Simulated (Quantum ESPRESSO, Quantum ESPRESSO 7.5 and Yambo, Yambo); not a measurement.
# ZrSeS (1T monolayer (Janus)): G0W0 with Yambo, start to end

Wanted: ground state, empty states, screening and self-energy for ZrSeS (1T monolayer (Janus)).

Method: PBE and many-body steps on it, plane waves, in Quantum ESPRESSO 7.5 and Yambo 5.3.0.

This is a report of a sequence of runs, with most program output left out.

### Step 1. The structure

The cell holds 3 atoms: 1 Zr, 1 S and 1 Se. Its edges and angles: a = 3.748 Å, b = 3.748 Å, c = 16.000 Å, α = 90.0°, β = 90.0°, γ = 120.0°. Vacuum lies along c.

The structure was relaxed with PBE. The runs that relaxed it are not among those shown.

### Step 2. Ground state

This step: Quantum ESPRESSO 7.5; DFT, PBE with spin-orbit coupling, plane waves, norm-conserving pseudopotentials.

The ground-state density comes first.

The input, pw.in:

```
&control
  calculation = 'scf'
  prefix = 'x'
  outdir = 'o'
  pseudo_dir = 'pseudo'
/
&system
  ibrav = 0
  nat = 3
  ntyp = 3
  ecutwfc = 104.0
  nbnd = 52
  force_symmorphic = .true.
  noncolin = .true.
  lspinorb = .true.
/
&electrons
  conv_thr = 1e-10
  electron_maxstep = 80
  mixing_beta = 0.5
/
ATOMIC_SPECIES
  Zr 91.224 Zr.upf
  S 32.06 S.upf
  Se 78.971 Se.upf
CELL_PARAMETERS angstrom
  3.7479602731 0.0000000002 0.0000000000
  -1.8739801368 3.2458288088 0.0000000000
  0.0000000000 0.0000000000 16.0000000000
ATOMIC_POSITIONS crystal
  Zr 0.0000000000 0.0000000000 0.5051880400
  S 0.3333333333 0.6666666667 0.5917507882
  Se 0.6666666667 0.3333333333 0.4030611718
K_POINTS automatic
  9 9 1 0 0 0
```

Command:

```
OMP_NUM_THREADS=1 mpirun -n 4 pw.x -nk 4 -in pw.in > pw.out
```

Run time: 3.8 min. Hardware: 4 MPI ranks of Arm Neoverse V1, shared host; peak memory 2.3 GiB.

Numbers from this step:

```yaml
total_energy: -10885.4929 eV
gap: 0.6611 eV
k_of_the_valence_top: 0, 0, 0
k_of_the_conduction_bottom: 0, 0.4444, 0
least_direct_gap: 1.149 eV
```

The gap is indirect, with the least direct gap 0.49 eV higher.

### Step 3. Bands along the symmetry lines

The cheap functional maps the bands first; the places of the edges decide which points the dearer methods must see.

The input, pw.in:

```
&control
  calculation = 'bands'
  prefix = 'x'
  outdir = 'o'
  pseudo_dir = 'pseudo'
/
&system
  ibrav = 0
  nat = 3
  ntyp = 3
  ecutwfc = 104.0
  nbnd = 54
  force_symmorphic = .true.
  noncolin = .true.
  lspinorb = .true.
/
&electrons
  conv_thr = 1e-9
  electron_maxstep = 80
  diago_full_acc = .true.
  diago_thr_init = 5e-6
/
ATOMIC_SPECIES
  Zr 91.224 Zr.upf
  S 32.06 S.upf
  Se 78.971 Se.upf
CELL_PARAMETERS angstrom
  3.7479602731 0.0000000002 0.0000000000
  -1.8739801368 3.2458288088 0.0000000000
  0.0000000000 0.0000000000 16.0000000000
ATOMIC_POSITIONS crystal
  Zr 0.0000000000 0.0000000000 0.5051880400
  S 0.3333333333 0.6666666667 0.5917507882
  Se 0.6666666667 0.3333333333 0.4030611718
K_POINTS crystal
  25
  0.00000000 0.00000000 0.00000000 1
  0.06250000 0.00000000 0.00000000 1
  0.12500000 0.00000000 0.00000000 1
  0.18750000 0.00000000 0.00000000 1
  0.25000000 0.00000000 0.00000000 1
  0.31250000 0.00000000 0.00000000 1
  0.37500000 0.00000000 0.00000000 1
  0.43750000 0.00000000 0.00000000 1
  0.50000000 0.00000000 0.00000000 1
  0.47916667 0.04166667 0.00000000 1
  0.45833333 0.08333333 0.00000000 1
  0.43750000 0.12500000 0.00000000 1
  0.41666666 0.16666666 0.00000000 1
  0.39583333 0.20833333 0.00000000 1
  0.37500000 0.25000000 0.00000000 1
  0.35416666 0.29166666 0.00000000 1
  0.33333333 0.33333333 0.00000000 1
  0.29166666 0.29166666 0.00000000 1
  0.25000000 0.25000000 0.00000000 1
  0.20833333 0.20833333 0.00000000 1
  0.16666666 0.16666666 0.00000000 1
  0.12500000 0.12500000 0.00000000 1
  0.08333333 0.08333333 0.00000000 1
  0.04166667 0.04166667 0.00000000 1
  0.00000000 0.00000000 0.00000000 1
```

Elapsed: 2.1 min, on 4 MPI ranks; peak memory 1.5 GiB; 8.5 min of CPU time.

Numbers from this step:

```yaml
gap: 0.6435 eV
k_of_the_valence_top: 0, 0, 0
k_of_the_conduction_bottom: 0.5, 0, 0
least_direct_gap: 1.149 eV
```

The gap is 0.643 eV, −0.018 eV from the run before at this level.

The electronic bands at the labelled points (eV, zero at the top of the highest filled band):

| point | band 39 | band 40 | band 41 | band 42 | band 43 | band 44 | band 45 | band 46 |
| --- | --- | --- | --- | --- | --- | --- | --- | --- |
| Γ | -0.21 | -0.21 | 0.00 | 0.00 | 1.15 | 1.15 | 1.15 | 1.15 |
| halfway | -1.07 | -1.01 | -0.82 | -0.78 | 0.97 | 0.98 | 2.26 | 2.27 |
| M | -1.56 | -1.56 | -1.10 | -1.10 | 0.64 | 0.64 | 2.70 | 2.70 |
| halfway | -2.04 | -2.01 | -1.63 | -1.53 | 1.31 | 1.33 | 2.58 | 2.64 |
| K | -2.13 | -2.04 | -1.97 | -1.93 | 1.85 | 1.85 | 2.34 | 2.42 |
| halfway | -1.64 | -1.61 | -0.90 | -0.81 | 1.46 | 1.50 | 1.88 | 1.93 |
| Γ | -0.21 | -0.21 | 0.00 | 0.00 | 1.15 | 1.15 | 1.15 | 1.15 |

### Step 4. Empty states on the mesh, 6×6×1 mesh, 168 bands

The sums over transitions need many empty states on a uniform mesh; this step solves for them.

The input, pw.in:

```
&control
  calculation = 'nscf'
  prefix = 'x'
  outdir = 'o'
  pseudo_dir = 'pseudo'
/
&system
  ibrav = 0
  nat = 3
  ntyp = 3
  ecutwfc = 104.0
  nbnd = 168
  force_symmorphic = .true.
  noncolin = .true.
  lspinorb = .true.
/
&electrons
  conv_thr = 1e-9
  electron_maxstep = 80
  diago_full_acc = .true.
  diago_thr_init = 5e-6
/
ATOMIC_SPECIES
  Zr 91.224 Zr.upf
  S 32.06 S.upf
  Se 78.971 Se.upf
CELL_PARAMETERS angstrom
  3.7479602731 0.0000000002 0.0000000000
  -1.8739801368 3.2458288088 0.0000000000
  0.0000000000 0.0000000000 16.0000000000
ATOMIC_POSITIONS crystal
  Zr 0.0000000000 0.0000000000 0.5051880400
  S 0.3333333333 0.6666666667 0.5917507882
  Se 0.6666666667 0.3333333333 0.4030611718
K_POINTS automatic
  6 6 1 0 0 0
```

It took 3.7 min on 4 MPI ranks; peak memory 3.1 GiB.

This step gave:

```
gap                                                           : 0.6435 eV
k of the valence top                                          : 0, 0, 0
k of the conduction bottom                                    : 0, -0.5, 0
least direct gap                                              : 1.149 eV
k points computed                                             : 7
lowest point of the top converged band, above the valence top : 26.00 eV
```

On this mesh the gap is 0.643 eV.

### Step 5. Conversion and set-up

This step: Yambo 5.3.0; conversion and set-up on PBE with spin-orbit coupling, plane waves, norm-conserving pseudopotentials.

The states are converted to the many-body program's format and the q mesh is built.

Command:

```
(cd o/x.save; p2y > p2y.log; mv SAVE ../..); yambo > setup.log
```

### Step 6. Screening and self-energy, 6×6×1 mesh, 168 bands, screening to 74.8 eV

G0W0 replaces the xc potential by the self-energy, built once from these orbitals. Only a window of levels is corrected, while the sums run over the empty bands that the input names.

This step: G0W0 on PBE with spin-orbit coupling, plane waves, norm-conserving pseudopotentials.

The input, gw3.in:

```
HF_and_locXC
gw0
dyson
ppa
em1d
rim_cut
rim_w
RandQpts= 3000000
RandGvec= 100 RL
CUTGeo= "slab z"
RandGvecW= 9 RL
EXXRLvcs= 104 Ry
VXCRLvcs= 416 Ry
Chimod= "HARTREE"
% BndsRnXp
 1 | 168 |
%
NGsBlkXp= 5.5 Ry
% LongDrXp
 1 | 1 | 0 |
%
% GbndRnge
 1 | 168 |
%
DysSolver= "n"
ExtendOut
PPAPntXp= 27.21138 eV
% QPkrange
 1 | 1 | 39 | 46 |
 4 | 4 | 39 | 46 |
%
```

Command:

```
OMP_NUM_THREADS=1 mpirun -n 4 yambo -F gw3.in -J gw3 -C gw3 > gw3.log
```

Numbers from this step:

```yaml
g0w0_gap_on_the_points_computed: 1.766 eV
starting_gap_on_the_mesh: 0.6435 eV
k_of_the_valence_top: 0, 0, 0
k_of_the_conduction_bottom: 0, -0.5, 0
least_direct_g0w0_gap_on_the_computed_points: 2.463 eV
z_at_the_valence_top: 0.7407
z_at_the_conduction_bottom: 0.7385
```

The gap on the mesh goes from 0.64 eV to 1.77 eV, a correction of +1.12 eV.

Limits: finite bands, cutoff and mesh. v1 is the top filled band, c1 the lowest empty one. The levels before and after the correction (eV, zero at the valence-band top of each column):

|  | conduction bottom | valence top |
| --- | --- | --- |
| Kohn-Sham | 0.64 | 0.00 |
| G0W0 | 1.77 | 0.00 |

|  | level | energy (eV) |
| --- | --- | --- |
| Kohn-Sham | Γ v3 | -0.214 |
| Kohn-Sham | Γ v2-v1 | 0.000 |
| Kohn-Sham | Γ c1-c2 | 1.149 |
| Kohn-Sham | Γ c3 | 1.154 |
| Kohn-Sham | (0 -0.5 0) v3 | -1.559 |
| Kohn-Sham | (0 -0.5 0) v2-v1 | -1.100 |
| Kohn-Sham | (0 -0.5 0) c1-c2 | 0.643 |
| Kohn-Sham | (0 -0.5 0) c3 | 2.697 |
| G0W0 | Γ v3 | -0.230 |
| G0W0 | Γ v2-v1 | 0.000 |
| G0W0 | Γ c1-c2 | 2.463 |
| G0W0 | Γ c3 | 2.475 |
| G0W0 | (0 -0.5 0) v3 | -1.821 |
| G0W0 | (0 -0.5 0) v2-v1 | -1.247 |
| G0W0 | (0 -0.5 0) c1-c2 | 1.766 |
| G0W0 | (0 -0.5 0) c3 | 4.244 |

### Step 7. Where the time went

Times are wall times on the hardware named with each run, good to a factor of about two.

| step | time | memory (GiB) |
| --- | --- | --- |
| ground state | 3.8 min | 2.3 |
| bands along the symmetry lines | 2.1 min | 1.5 |
| empty states on the mesh | 3.7 min | 3.1 |

### Step 8. Summary of results

| Item | Value |
| --- | --- |
| PBE gap | 0.64 eV, indirect |
| G0W0 gap on the mesh | 1.77 eV |
| GW settings | 6×6×1 mesh, 168 bands, screening to 74.8 eV, Godby-Needs plasmon pole |
| known limits | not at the basis limit |

In words: G0W0 moves the gap on the mesh from 0.64 eV to 1.77 eV (+1.12 eV), with Z of 0.74 and 0.74 at the edges. Only 2 of the mesh's irreducible points were corrected, so a valley elsewhere could overtake. The dearest step here is «screening and self-energy». Bands and cutoff are finite, so the gap is not at the basis limit. The miss can reach some tenths of an eV and take either sign; the mesh is an error of its own. In the G0W0 run levels were corrected at 2 k points alone, so a gap called «on the mesh» is the least over those, and an edge elsewhere would be missed.

[Paths, hosts, dates, memory and timing lines, banners, echoed tables and standing remarks are left out of the program output.]

[Logs are printed without paths, hosts, clocks, repeated set-up lines and the standing remarks that a program may print on its own settings, such as how far it seeks lower states.]

[Runs of the session that timed out or met a known fault of the program may be left out.]

[Hosts, paths, dates, database ids (printed as entryN), source tags and the programs' standing remarks are cut or masked in the printed files.]
